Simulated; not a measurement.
# Ionisation potential and electron affinity of MoSSe/MoSSe (bilayer of trigonal-prismatic sheets)

Wanted: ionisation potential and electron affinity of MoSSe/MoSSe (bilayer of trigonal-prismatic sheets) from density functionals and G0W0.

Method: density functionals and G0W0, plane waves, PAW, Coulomb interaction cut off across the vacuum.

Most raw output is cut from this account.

## 1. Starting point

The cell holds 6 atoms: 2 Mo, 2 S and 2 Se. Cell: a = 3.217 Å, b = 3.217 Å, c = 42.000 Å, α = 90.0°, β = 90.0°, γ = 120.0°. Regions: layer 1 (MoSSe), 3 atoms (1 Mo, 1 S and 1 Se); layer 2 (MoSSe), 3 atoms (1 Mo, 1 S and 1 Se). Vacuum lies along c.

The structure was relaxed with PBE-D3(BJ). The runs that relaxed it are not among those shown. The Coulomb interaction is cut off across the vacuum.

## 2. PBE, 9×9×1 mesh

The cheap functional maps the bands first; the places of the edges decide which points the dearer methods must see.

This step: DFT, PBE, plane waves, PAW; PAW set soft_1.

input.yaml reads:

```yaml
crystal:
  lattice:
    - [3.2167932101, 0.0, 0.0]
    - [-1.6083966051, 2.7858246387, 0.0]
    - [0.0, 0.0, 42.0]
  atoms:
    - { symbol: Mo, position: [0.3333333333, 0.6666666667, 0.4289612056] }
    - { symbol: S, position: [0.6666666667, 0.3333333333, 0.4653944444] }
    - { symbol: Se, position: [0.6666666667, 0.3333333333, 0.3882719404] }
    - { symbol: Mo, position: [0.6666666667, 0.3333333333, 0.5752284647] }
    - { symbol: S, position: [0.0, 0.0, 0.6117280596] }
    - { symbol: Se, position: [0.0, 0.0, 0.5345905573] }
  periodic: [true, true, false]
kpoints:
  mp_grid: { grid: [9, 9, 1] }
  band_path:
    path:
      - [0, 0, 0]
      - [0.5, 0, 0]
      - [0.3333333333333, 0.3333333333333, 0]
      - [0, 0, 0]
    npoints: 10
hamiltonian:
  xc: pbe
  pseudopotentials: { kind: paw, paw: { folder: soft_1 } }
scf:
  occupations: { method: fermi_dirac, width: 0.02 }
  n_extra_bands: 6
output:
  eigenvalues: true
  write_density: true
  write_potential: true
  elf: true
  volumetric_format: npy
```

Command:

```console
$ dft run input.yaml --threads 4 --pin off --max-ram 17510MiB --backend cpu --events-out ev --progress --plain --runs-dir out
```

Run time: 15 s. Hardware: 4 threads of Intel Xeon Platinum 8375C at 2.90GHz (Ice Lake), shared host; peak memory 0.88 GiB.

This step gave:

| Quantity | Value |
| --- | --- |
| filled bands | 36 |
| gap | 0.8664 eV |
| valence top at | Γ |
| conduction bottom at | K |
| least direct gap | 1.117 eV |
| cell height | 42 Å |
| thickness between outer atoms | 9.385 Å |
| ionisation potential (top face) | 5.757 eV |
| electron affinity (top face) | 4.891 eV |

The gap is indirect, with the least direct gap 0.25 eV higher.

Planar mean of the electrostatic potential energy against height above the sheet's middle:

| height above the sheet's middle (Å) | planar mean of the electrostatic potential energy (eV) |
| --- | --- |
| -11.5 | -0.655 |
| -11.0 | -0.655 |
| -10.5 | -0.655 |
| -10.0 | -0.655 |
| -9.5 | -0.656 |
| -9.0 | -0.656 |
| -8.5 | -0.656 |
| -8.0 | -0.659 |
| -7.5 | -0.669 |
| -7.0 | -0.713 |
| -6.5 | -0.914 |
| -6.0 | -1.80 |
| -5.5 | -5.87 |
| -5.0 | -9.33 |
| -4.5 | -9.69 |
| -4.0 | -10.9 |
| -3.5 | -16.6 |
| -3.0 | -23.0 |
| -2.5 | -17.3 |
| -2.0 | -12.7 |
| -1.5 | -14.0 |
| -1.0 | -10.2 |
| -0.5 | -2.68 |
| 0.0 | -1.24 |
| 0.5 | -3.65 |
| 1.0 | -8.66 |
| 1.5 | -8.75 |
| 2.0 | -10.3 |
| 2.5 | -13.3 |
| 3.0 | -21.7 |
| 3.5 | -19.4 |
| 4.0 | -12.0 |
| 4.5 | -13.5 |
| 5.0 | -11.5 |
| 5.5 | -3.44 |
| 6.0 | -0.167 |
| 6.5 | 0.480 |
| 7.0 | 0.618 |
| 7.5 | 0.647 |
| 8.0 | 0.653 |
| 8.5 | 0.655 |
| 9.0 | 0.655 |
| 9.5 | 0.655 |
| 10.0 | 0.655 |
| 10.5 | 0.655 |
| 11.0 | 0.655 |
| 11.5 | 0.655 |

## 3. HSE06, 6×6×1 mesh

The screened hybrid is the usual rung above semilocal functionals: a quarter of exact exchange, cut off beyond a few ångström.

This step: DFT, HSE06, plane waves, PAW; PAW set soft_1.

input.yaml, the sections that differ from step 2:

```yaml
kpoints:
  mp_grid: { grid: [6, 6, 1] }
  band_path:
    path: [[0.0, 0.0, 0.0], [0.5, 0.0, 0.0], [0.3333333333, 0.3333333333, 0.0]]
    npoints: 1
hamiltonian:
  xc: hse06
  pseudopotentials: { kind: paw, paw: { folder: soft_1 } }
scf:
  occupations: { method: fixed }
  n_extra_bands: 6
# crystal, output: as in step 2
```

The job ended after 2.7 min (4 threads; peak memory 5.9 GiB; 9.5 min of CPU time).

Numbers from this step:

- gap: 1.300 eV
- valence top at: Γ
- conduction bottom at: K
- least direct gap: 1.517 eV
- cell height: 42 Å
- thickness between outer atoms: 9.385 Å
- ionisation potential (top face): 6.223 eV
- electron affinity (top face): 4.924 eV
- exact-exchange fraction: 0.25

The gap stands +0.43 eV against PBE.

## 4. G0W0@PBE, 260 bands, 6×6×1 mesh

Now the one-shot GW correction: screening in the RPA, then the self-energy of the levels asked for. This step takes PAW set soft_1 files.

This step: G0W0 on PBE, plane waves, PAW; PAW set soft_1.

input.yaml: that of step 3 with these lines changed.

```diff
@@ -15,7 +15,4 @@
   mp_grid: { grid: [6, 6, 1] }
-  band_path:
-    path: [[0.0, 0.0, 0.0], [0.5, 0.0, 0.0], [0.3333333333, 0.3333333333, 0.0]]
-    npoints: 1
 hamiltonian:
-  xc: hse06
+  xc: pbe
   pseudopotentials: { kind: paw, paw: { folder: soft_1 } }
@@ -23,8 +20,7 @@
   occupations: { method: fixed }
-  n_extra_bands: 6
-output:
-  eigenvalues: true
-  write_density: true
-  write_potential: true
-  elf: true
-  volumetric_format: npy
+gw:
+  n_empty_bands: 224
+  ecut_chi: 41
+  qp_bands: [v2, c2]
+  qp_kpoints: band_edges
+  screening: { model: contour_deformation }
```

The job ended after 2.6 min (4 threads; peak memory 2.6 GiB).

This step gave:

```
bands summed                                 : 260
plane waves in the screening matrix          : 229
G0W0 gap on the mesh                         : 1.312 eV
k of the valence top                         : 0, 0, 0
k of the conduction bottom                   : 0.1667, 0.1667, 0
starting gap on the mesh                     : 0.8670 eV
least direct G0W0 gap on the computed points : 1.701 eV
```

The gap on the mesh goes from 0.87 eV to 1.31 eV, a correction of +0.45 eV, though a band edge has moved to another state.

## 5. G0W0@PBE, 591 bands, 6×6×1 mesh

Bands and screening cutoff are moved together, since each hides the error of the other.

input.yaml: that of step 4 with these lines changed.

```diff
@@ -20,5 +20,6 @@
   occupations: { method: fixed }
+  convergence: { dr2_threshold: 1.0e-10 }
 gw:
-  n_empty_bands: 224
-  ecut_chi: 41
+  n_empty_bands: 555
+  ecut_chi: 75.0
   qp_bands: [v2, c2]
```

Elapsed: 7.8 min, on 4 threads; peak memory 6.9 GiB.

This step gave:

```
bands summed                                 : 591
plane waves in the screening matrix          : 539
G0W0 gap on the mesh                         : 1.363 eV
k of the valence top                         : 0, 0, 0
k of the conduction bottom                   : 0.1667, 0.1667, 0
starting gap on the mesh                     : 0.8669 eV
least direct G0W0 gap on the computed points : 1.680 eV
```

Against the run with 6×6×1 mesh, 224 empty bands, screening to 41 eV, PAW set soft_1 files, the gap moves by +0.05 eV.

## 6. Edges on one scale

Energies in eV below the vacuum level of the top face. Times are wall times on 4 threads of Intel Xeon Platinum 8375C at 2.90GHz (Ice Lake), shared host, good to a factor of about two.

| level | mesh | ionisation potential | electron affinity | difference | time |
| --- | --- | --- | --- | --- | --- |
| PBE | 9×9×1 | 5.76 | 4.89 | 0.87 | 15 s |
| HSE06 | 6×6×1 | 6.22 | 4.92 | 1.30 | 2.7 min |
| G0W0@PBE, 260 bands | 6×6×1 | 5.35 | 4.04 | 1.31 | 2.6 min |
| G0W0@PBE, 591 bands | 6×6×1 | 5.69 | 4.33 | 1.36 | 7.8 min |

## 7. Results

| Property | Result |
| --- | --- |
| PBE | IP 5.76 eV, EA 4.89 eV |
| HSE06 | IP 6.22 eV, EA 4.92 eV |
| G0W0@PBE, 591 bands (short of the band limit) | IP 5.69 eV, EA 4.33 eV |
| estimated G0W0 limit | IP 5.96 eV, EA 4.56 eV |
| known limits | not at the basis limit; coarse mesh for a sheet; no spin-orbit coupling |

**Reading.** From 260 to 591 bands the ionisation potential grows by +0.34 eV while the gap changes by +0.05 eV. A line in one over the bands estimates limits of 5.96 eV and 4.56 eV. The sheet has a dipole: the vacuum levels of its two faces differ (by 1.31 eV in one of the runs), so the bottom face's values shift. Absolute G0W0 levels, the valence edge above all, usually converge more slowly with bands than the gap, and all values hold for this one mesh. The mesh in the plane is coarse for a sheet; gap and any exciton binding can still move on denser ones. The many-body steps are scalar-relativistic: spin-orbit coupling is not in them.

[Paths, hosts, dates, memory and timing lines, banners, echoed tables and standing remarks are left out of the program output.]

[Logs are printed without paths, hosts, clocks, repeated set-up lines and the standing remarks that a program may print on its own settings, such as how far it seeks lower states.]

[Runs of the session that timed out or met a known fault of the program may be left out.]

[Cells called generated may have been cut or substituted from an entry of the Crystallography Open Database or the Materials Project.]

[Hosts, paths, dates, database ids (printed as entryN), source tags and the programs' standing remarks are cut or masked in the printed files.]
